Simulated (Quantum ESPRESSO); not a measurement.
# The valence band of AuCu3 as photoemission sees it, part 8 of 11

Aim: the valence spectrum of AuCu3 from He I to hard X-rays, and which orbitals make each feature. Spin–orbit coupling is left out of the bands throughout.

Quantum ESPRESSO 7.5; DFT, LDA, plane waves, ultrasoft GBRV pseudopotentials, scalar-relativistic (the session's first sound run).

So far. Step 5 (The base run: bands): Of the bands kept, 3 cross the Fermi level on this path. Step 6 (With PBEsol: self-consistent run): The run ends at a pressure of -3.33 GPa.

## (9) With PBEsol: bands

Level of this step: DFT, PBEsol, plane waves, ultrasoft GBRV pseudopotentials, scalar-relativistic (Quantum ESPRESSO).

The bands are solved at chosen points on the fixed potential.

The input, bands.in:

```
&control
  calculation = 'bands'
  prefix = 'pes'
  outdir = './tmp'
  pseudo_dir = './pp'
  verbosity = 'high'
/
&system
  ibrav = 0
  nat = 4
  ntyp = 2
  ecutwfc = 40.0
  ecutrho = 200.0
  occupations = 'smearing'
  nbnd = 46
  smearing = 'fd'
  degauss = 0.00367
/
&electrons
  conv_thr = 2.4e-08
  mixing_beta = 0.5
  electron_maxstep = 120
  diago_full_acc = .true.
/
ATOMIC_SPECIES
Au 196.9666 au_pbesol_v1.uspp.F.UPF
Cu 63.5460 cu_pbesol_v1.2.uspp.F.UPF
CELL_PARAMETERS angstrom
 3.740000000 0.000000000 0.000000000
 0.000000000 3.740000000 0.000000000
 0.000000000 0.000000000 3.740000000
ATOMIC_POSITIONS crystal
Au 0.000000000 0.000000000 0.000000000
Cu 0.500000000 0.500000000 0.000000000
Cu 0.500000000 0.000000000 0.500000000
Cu 0.000000000 0.500000000 0.500000000
K_POINTS crystal
92
 0.00000000 0.00000000 0.00000000 1
 0.00000000 0.03333333 0.00000000 1
 0.00000000 0.06666667 0.00000000 1
 0.00000000 0.10000000 0.00000000 1
 0.00000000 0.13333333 0.00000000 1
 0.00000000 0.16666667 0.00000000 1
 ! [... 84 more points ...]
 0.50000000 0.50000000 0.03333333 1
 0.50000000 0.50000000 0.00000000 1
```

The run is started by

```bash
$ OMP_NUM_THREADS=1 mpirun -n 4 pw.x -nk 4 -in bands.in > bands.out
```

The log of the run:

```text
[banner, memory and clock lines left out]
Program PWSCF v.7.5 starts

          URL

     Atomic positions and unit cell read from directory:
     ./tmp/pes.save/

     Message from routine setup:
     using ibrav=0 with symmetry is DISCOURAGED, use correct ibrav instead

     G-vector sticks info

     bravais-lattice index     =            0
     lattice parameter (alat)  =       7.0676  a.u.
     unit-cell volume          =     353.0298 (a.u.)^3
     number of atoms/cell      =            4
     number of atomic types    =            2
     number of electrons       =        68.00
     number of Kohn-Sham states=           46
     kinetic-energy cutoff     =      40.0000  Ry
     charge density cutoff     =     200.0000  Ry
     Exchange-correlation= SLA  PW   PSX  PSC
                           (   1   4  10   8   0   0   0)

     celldm(1)=   7.067576  celldm(2)=   0.000000  celldm(3)=   0.000000
     celldm(4)=   0.000000  celldm(5)=   0.000000  celldm(6)=   0.000000

     crystal axes: (cart. coord. in units of alat)
               a(1) = (   1.000000   0.000000   0.000000 )
               a(2) = (   0.000000   1.000000   0.000000 )
               a(3) = (   0.000000   0.000000   1.000000 )

     reciprocal axes: (cart. coord. in units 2 pi/alat)
               b(1) = (  1.000000  0.000000  0.000000 )
               b(2) = (  0.000000  1.000000  0.000000 )
               b(3) = (  0.000000  0.000000  1.000000 )

     PseudoPot. # 1 for Au read from file:
     ./pp/au_pbesol_v1.uspp.F.UPF
     Pseudo is Ultrasoft + core correction, Zval = 11.0
     Generated by new atomic code, or converted to UPF format
     Using radial grid of  985 points,  7 beta functions with:
                l(1) =   0
                l(2) =   0
                l(3) =   1
                l(4) =   1
                l(5) =   2
                l(6) =   2
                l(7) =   3
     Q(r) pseudized with  6 coefficients,  rinner =    1.900   1.900   1.900
                                                       1.900   1.900   1.900
                                                       1.900

     PseudoPot. # 2 for Cu read from file:
     ./pp/cu_pbesol_v1.2.uspp.F.UPF
     Pseudo is Ultrasoft + core correction, Zval = 19.0
     Generated by new atomic code, or converted to UPF format
     Using radial grid of  867 points,  6 beta functions with:
                l(1) =   0
                l(2) =   0
                l(3) =   1
                l(4) =   1
                l(5) =   2
                l(6) =   2
     Q(r) pseudized with  8 coefficients,  rinner =    1.150   1.150   1.150
                                                       1.150   1.150

     atomic species   valence    mass     pseudopotential
     Au               11.00   196.96660     Au( 1.00)
     Cu               19.00    63.54600     Cu( 1.00)

     48 Sym. Ops., with inversion, found

                                    s                        frac. trans.

      isym =  1     identity

 cryst.   s( 1) = (     1          0          0      )
                  (     0          1          0      )
                  (     0          0          1      )

 cart.    s( 1) = (  1.0000000  0.0000000  0.0000000 )
                  (  0.0000000  1.0000000  0.0000000 )
                  (  0.0000000  0.0000000  1.0000000 )

      isym =  2     180 deg rotation - cart. axis [0,0,1]

 cryst.   s( 2) = (    -1          0          0      )
                  (     0         -1          0      )
                  (     0          0          1      )

 cart.    s( 2) = ( -1.0000000  0.0000000  0.0000000 )
                  (  0.0000000 -1.0000000  0.0000000 )
                  (  0.0000000  0.0000000  1.0000000 )

      isym =  3     180 deg rotation - cart. axis [0,1,0]

 cryst.   s( 3) = (    -1          0          0      )
                  (     0          1          0      )
                  (     0          0         -1      )

 cart.    s( 3) = ( -1.0000000  0.0000000  0.0000000 )
                  (  0.0000000  1.0000000  0.0000000 )
                  (  0.0000000  0.0000000 -1.0000000 )

      isym =  4     180 deg rotation - cart. axis [1,0,0]

 cryst.   s( 4) = (     1          0          0      )
                  (     0         -1          0      )
                  (     0          0         -1      )

 cart.    s( 4) = (  1.0000000  0.0000000  0.0000000 )
                  (  0.0000000 -1.0000000  0.0000000 )
                  (  0.0000000  0.0000000 -1.0000000 )

      isym =  5     180 deg rotation - cart. axis [1,1,0]

 cryst.   s( 5) = (     0          1          0      )
[...]
cart.    s( 5) = (  0.0000000  1.0000000  0.0000000 )
[...]
isym =  6     180 deg rotation - cart. axis [1,-1,0]

 cryst.   s( 6) = (     0         -1          0      )
[...]
cart.    s( 6) = (  0.0000000 -1.0000000  0.0000000 )
[...]
isym =  7      90 deg rotation - cart. axis [0,0,-1]

 cryst.   s( 7) = (     0         -1          0      )
[...]
cart.    s( 7) = (  0.0000000  1.0000000  0.0000000 )
[...]
isym =  8      90 deg rotation - cart. axis [0,0,1]

 cryst.   s( 8) = (     0          1          0      )
[...]
cart.    s( 8) = (  0.0000000 -1.0000000  0.0000000 )
[...]
isym =  9     180 deg rotation - cart. axis [1,0,1]

 cryst.   s( 9) = (     0          0          1      )
[...]
cart.    s( 9) = (  0.0000000  0.0000000  1.0000000 )
[...]
isym = 10     180 deg rotation - cart. axis [-1,0,1]

 cryst.   s(10) = (     0          0         -1      )
[...]
cart.    s(10) = (  0.0000000  0.0000000 -1.0000000 )
[...]
isym = 11      90 deg rotation - cart. axis [0,1,0]

 cryst.   s(11) = (     0          0         -1      )
[...]
cart.    s(11) = (  0.0000000  0.0000000  1.0000000 )
[...]
isym = 12      90 deg rotation - cart. axis [0,-1,0]

 cryst.   s(12) = (     0          0          1      )
[...]
cart.    s(12) = (  0.0000000  0.0000000 -1.0000000 )
[...]
isym = 13     180 deg rotation - cart. axis [0,1,1]

 cryst.   s(13) = (    -1          0          0      )
[...]
cart.    s(13) = ( -1.0000000  0.0000000  0.0000000 )
[...]
isym = 14     180 deg rotation - cart. axis [0,1,-1]

 cryst.   s(14) = (    -1          0          0      )
[...]
cart.    s(14) = ( -1.0000000  0.0000000  0.0000000 )
[...]
k(   89) = (   0.5000000   0.5000000   0.1000000), wk =   0.0217391
        k(   90) = (   0.5000000   0.5000000   0.0666667), wk =   0.0217391
        k(   91) = (   0.5000000   0.5000000   0.0333333), wk =   0.0217391
        k(   92) = (   0.5000000   0.5000000   0.0000000), wk =   0.0217391

     Dense  grid:    16879 G-vectors     FFT dimensions: (  32,  32,  32)

     Smooth grid:    12053 G-vectors     FFT dimensions: (  30,  30,  30)

     Dynamical RAM for                 wfc:       1.06 MB

     Dynamical RAM for     wfc (w. buffer):       1.06 MB

     Dynamical RAM for           str. fact:       0.52 MB

     Dynamical RAM for           local pot:       0.00 MB

     Dynamical RAM for          nlocal pot:       1.82 MB

     Dynamical RAM for                qrad:       4.24 MB

     Dynamical RAM for          rho,v,vnew:       1.52 MB

     Dynamical RAM for           G-vectors:       1.06 MB

     Dynamical RAM for          h,s,v(r/c):       0.39 MB

     Dynamical RAM for          <psi|beta>:       0.06 MB

     Dynamical RAM for                 psi:       2.12 MB

     Dynamical RAM for                hpsi:       2.12 MB

     Dynamical RAM for                spsi:       2.12 MB

     Dynamical RAM for      wfcinit/wfcrot:       2.17 MB

     Dynamical RAM for           addusdens:      23.05 MB

     Check: negative core charge=   -0.000010

     The potential is recalculated from file :
     ./tmp/pes.save/charge-density

     Starting wfcs are   48 randomized atomic wfcs

     Band Structure Calculation
     Davidson diagonalization with overlap

     Computing kpt #:     1  of    23 on this pool

     Computing kpt #:     2  of    23 on this pool

     Computing kpt #:     3  of    23 on this pool

     Computing kpt #:     4  of    23 on this pool

     Computing kpt #:     5  of    23 on this pool

     Computing kpt #:     6  of    23 on this pool

     Computing kpt #:     7  of    23 on this pool

     Computing kpt #:     8  of    23 on this pool

     Computing kpt #:     9  of    23 on this pool

     Computing kpt #:    10  of    23 on this pool

     Computing kpt #:    11  of    23 on this pool

     Computing kpt #:    12  of    23 on this pool

     Computing kpt #:    13  of    23 on this pool

     Computing kpt #:    14  of    23 on this pool

     Computing kpt #:    15  of    23 on this pool

     Computing kpt #:    16  of    23 on this pool

     Computing kpt #:    17  of    23 on this pool

     Computing kpt #:    18  of    23 on this pool

     Computing kpt #:    19  of    23 on this pool

     Computing kpt #:    20  of    23 on this pool

     Computing kpt #:    21  of    23 on this pool

     Computing kpt #:    22  of    23 on this pool

     Computing kpt #:    23  of    23 on this pool

     ethr =  3.53E-11,  avg # of iterations = 50.4

     End of band structure calculation

          k = 0.0000 0.0000 0.0000 (  1503 PWs)   bands (ev):

   -96.1650 -96.1564 -96.1564 -53.7357 -53.7357 -53.7357 -53.7093 -53.7093
   -53.7093 -53.6847 -53.6847 -53.6847   6.1367   9.4479   9.4479  10.2923
    10.2923  10.2923  11.3147  12.7906  12.7906  12.7906  13.6624  13.6624
    14.2664  14.3093  14.3093  14.4257  14.4257  14.4257  14.5587  14.5587
    14.5587  17.0878  17.0878  17.0878  21.9680  23.4589  23.4589  26.8813
    26.8813  26.8813  28.8005  28.8005  28.8005  33.9192

          k = 0.0000 0.0333 0.0000 (  1507 PWs)   bands (ev):

   -96.1650 -96.1564 -96.1564 -53.7356 -53.7356 -53.7356 -53.7093 -53.7093
   -53.7093 -53.6849 -53.6848 -53.6848   6.1502   9.4531   9.4546  10.2951
    10.2956  10.2956  11.3180  12.7868  12.7932  12.7932  13.6576  13.6640
    14.2630  14.3034  14.3057  14.4098  14.4098  14.4257  14.5341  14.5341
    14.5586  17.0011  17.1347  17.1347  22.0164  23.4539  23.5227  26.8575
    26.8769  26.8769  28.7180  28.7644  28.7644  33.8940

          k = 0.0000 0.0667 0.0000 (  1499 PWs)   bands (ev):

   -96.1649 -96.1565 -96.1564 -53.7354 -53.7354 -53.7352 -53.7093 -53.7093
   -53.7093 -53.6853 -53.6850 -53.6850   6.1908   9.4686   9.4743  10.3035
    10.3055  10.3055  11.3280  12.7756  12.8012  12.8012  13.6435  13.6689
    14.2516  14.2858  14.2958  14.3496  14.3496  14.4257  14.4804  14.4804
    14.5586  16.7600  17.2684  17.2684  22.1338  23.4389  23.7234  26.7889
    26.8554  26.8554  28.4881  28.6730  28.6730  33.8240

          k = 0.0000 0.1000 0.0000 (  1491 PWs)   bands (ev):

   -96.1648 -96.1566 -96.1564 -53.7350 -53.7350 -53.7345 -53.7094 -53.7094
[...]
26.7928  26.7928  28.1520  28.5719  28.5719  33.7229

          k = 0.0000 0.1333 0.0000 (  1478 PWs)   bands (ev):

[...]
26.6561  26.6561  27.7544  28.5182  28.5182  33.6027

          k = 0.0000 0.1667 0.0000 (  1478 PWs)   bands (ev):

[...]
26.4259  26.4259  27.3369  28.5515  28.5515  33.4748

          k = 0.0000 0.2000 0.0000 (  1486 PWs)   bands (ev):

[...]
26.1105  26.2604  26.9607  28.6780  28.6780  33.3468

          k = 0.0000 0.2333 0.0000 (  1506 PWs)   bands (ev):

[...]
26.0805  26.1171  26.9292  28.8838  28.8838  33.2235

          k = 0.0000 0.2667 0.0000 (  1506 PWs)   bands (ev):

[...]
25.8344  25.9849  27.5327  29.1530  29.1530  33.1101

          k = 0.0000 0.3000 0.0000 (  1506 PWs)   bands (ev):

[...]
25.4712  25.8676  28.3050  29.4734  29.4734  33.0078

          k = 0.0000 0.3333 0.0000 (  1510 PWs)   bands (ev):

[...]
25.1100  25.7675  29.1186  29.8367  29.8367  32.9191

          k = 0.0000 0.3667 0.0000 (  1518 PWs)   bands (ev):

[...]
24.7708  25.6857  29.9413  30.2365  30.2365  32.8450

          k = 0.0000 0.4000 0.0000 (  1502 PWs)   bands (ev):

[...]
24.4594  25.6225  30.6681  30.6681  30.7461  32.7866

          k = 0.0000 0.4333 0.0000 (  1502 PWs)   bands (ev):

[...]
24.1771  25.5778  31.1269  31.1269  31.4853  32.7444

          k = 0.0000 0.4667 0.0000 (  1498 PWs)   bands (ev):

[...]
23.9248  25.5511  31.6078  31.6078  32.0631  32.6410

          k = 0.0000 0.5000 0.0000 (  1510 PWs)   bands (ev):

[...]
23.7311  25.5422  32.0440  32.0440  32.1885  32.1885

[...]
k = 0.4333 0.5000 0.0000 (  1504 PWs)   bands (ev):

[...]
26.5661  26.6678  27.0454  27.1954  32.8612  34.3547

          k = 0.4667 0.5000 0.0000 (  1508 PWs)   bands (ev):

[...]
26.3743  26.3826  26.5963  27.0715  33.6522  34.3668

          k = 0.5000 0.5000 0.0000 (  1516 PWs)   bands (ev):

[...]
26.2548  26.3034  26.3034  27.0281  34.3657  34.3657

          k = 0.4667 0.4667 0.0000 (  1506 PWs)   bands (ev):

[...]
26.3091  26.4552  26.8506  27.1302  33.3822  34.1988

          k = 0.4333 0.4333 0.0000 (  1514 PWs)   bands (ev):

[...]
26.3257  26.6601  27.5271  27.6328  32.3703  33.4855

          k = 0.4000 0.4000 0.0000 (  1516 PWs)   bands (ev):

[...]
26.3528  26.7380  28.1597  28.4554  31.3825  32.4514

          k = 0.3667 0.3667 0.0000 (  1514 PWs)   bands (ev):

[...]
10.7470  10.7540  11.6684  12.3105  12.4507  12.4671  12.7195  12.8960
    13.0350  13.3401  13.5704  13.6719  13.6780  13.8496  13.8611  14.0306
    14.3639  15.5727  15.9351  18.2764  22.5871  24.0669  25.4806  25.6686
    26.3894  26.7719  28.8859  29.2944  30.4220  31.3934

          k = 0.3333 0.3333 0.0000 (  1506 PWs)   bands (ev):

   -96.1617 -96.1585 -96.1575 -53.7322 -53.7227 -53.7222 -53.7162 -53.7118
   -53.7070 -53.6978 -53.6958 -53.6852   8.5187   9.8537  10.5639  10.6205
    10.6241  10.7279  11.6670  12.4339  12.4727  12.5049  12.8071  12.9414
    13.1348  13.2583  13.6318  13.7537  13.7674  13.9305  13.9406  14.0991
    14.1819  15.6640  16.0015  19.0988  21.8931  23.7978  25.7093  25.8159
    26.4344  26.7812  29.4918  29.5422  30.1371  30.4998

[... further rows ...]
```

Elapsed: 21 s, on 4 MPI ranks of Intel Xeon at 2.60GHz (Ice Lake), shared host; 82 s of CPU time.

Electronic bands along the path, in eV, zero at the Fermi level; # counts the bands kept:

| point | #19 | #20 | #21 | #22 | #23 | #24 | #25 | #26 |
| --- | --- | --- | --- | --- | --- | --- | --- | --- |
| Γ | -1.33 | -1.33 | -1.33 | 1.20 | 1.20 | 1.20 | 6.08 | 7.57 |
| 0.47 of the way | -1.68 | -1.47 | -1.33 | -1.26 | 2.81 | 2.81 | 6.75 | 7.34 |
| X | -1.96 | -1.87 | -1.47 | -1.33 | 5.80 | 5.80 | 6.56 | 6.56 |
| 0.47 of the way | -1.72 | -1.69 | -1.57 | -1.53 | 2.43 | 2.94 | 6.98 | 7.20 |
| M | -2.19 | -2.10 | -0.47 | -0.47 | -0.36 | 0.36 | 8.61 | 9.50 |
| 0.47 of the way | -1.80 | -1.77 | -1.67 | 0.02 | 0.28 | 4.67 | 5.03 | 7.53 |
| Γ | -1.33 | -1.33 | -1.33 | 1.20 | 1.20 | 1.20 | 6.08 | 7.57 |
| 0.47 of the way | -1.56 | -1.51 | -1.51 | 1.05 | 1.06 | 1.06 | 6.46 | 6.97 |
| R | -1.55 | -1.55 | -1.15 | -1.12 | -1.12 | -1.12 | 2.55 | 4.17 |
| 0.47 of the way | -1.65 | -1.64 | -1.56 | -1.50 | 1.89 | 2.02 | 3.61 | 4.38 |
| X | -1.96 | -1.87 | -1.47 | -1.33 | 5.80 | 5.80 | 6.56 | 6.56 |
| jump to R | -1.55 | -1.55 | -1.15 | -1.12 | -1.12 | -1.12 | 2.55 | 4.17 |
| 0.47 of the way | -1.77 | -1.76 | -0.60 | -0.60 | -0.46 | -0.08 | 4.79 | 5.35 |
| M | -2.19 | -2.10 | -0.47 | -0.47 | -0.36 | 0.36 | 8.61 | 9.50 |

Of the bands kept, 3 cross the Fermi level on this path.

(Continued in part 9 of 11.)

[Logs are printed without paths, hosts, clocks, repeated set-up lines and the standing remarks that a program may print on its own settings, such as how far it seeks lower states.]

[Hosts, paths, dates, database ids (printed as entryN), source tags and the programs' standing remarks are cut or masked in the printed files.]

[Maps of the electrostatic potential energy from the unnamed code leave out the sawtooth potential of an applied field or a dipole correction, so their vacuum need not be flat; work functions include it.]

[Peak lists hold at most the 14 tallest peaks of each spectrum; further lines can be left out.]
